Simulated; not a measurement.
Entries from a set of simulations; values are calculated unless marked as measured.

```
Stack of 1T-BiSI under bismuthene, shifted by two thirds of the diagonal in a pe
1.0
     4.18786    0.00000    0.00000
    -2.09393    3.62679    0.00000
     0.00000    0.00000   26.90247
I Bi S
1 3 1
Direct
  0.66667 0.33333 0.33454
  0.00000 0.00000 0.41448
  0.33333 0.66667 0.59834
  0.00000 0.00000 0.66546
  0.33333 0.66667 0.46404
# method: plane-wave DFT, PBE-D3(BJ), built-in PAW (and 3 further levels or steps)
# program: unnamed code
# settings of one run: cutoff 420 eV, 12×12×1 k-mesh, smearing width 0.05 eV, 2 layers
# cost: 11 runs, 3 min in all on 4 threads of AMD EPYC 9R45, shared host (the runs of this entry)
# notes: The program’s warnings: xc potential rough in thin density. There is no gap over 0.03 eV, with or without the field. The field series itself is without spin-orbit coupling.
# gap without field: none
# work function, upper face: 3.90 eV
# step between the vacuum levels: -0.158 eV
# equivalent conductor thickness, atoms held: 11.2 Å
# largest split over 2k that stays linear in k at 0 V/Å: 2.58 eV Å
# largest split over 2k that stays linear in k at 0.2 V/Å: 2.52 eV Å
```

[Logs are printed without paths, hosts, clocks, repeated set-up lines and the standing remarks that a program may print on its own settings, such as how far it seeks lower states.]

[Hosts, paths, dates, database ids (printed as entryN), source tags and the programs' standing remarks are cut or masked in the printed files.]

[Maps of the electrostatic potential energy from the program leave out the sawtooth potential of an applied field or a dipole correction, so their vacuum need not be flat; planar profiles and work functions include it.]
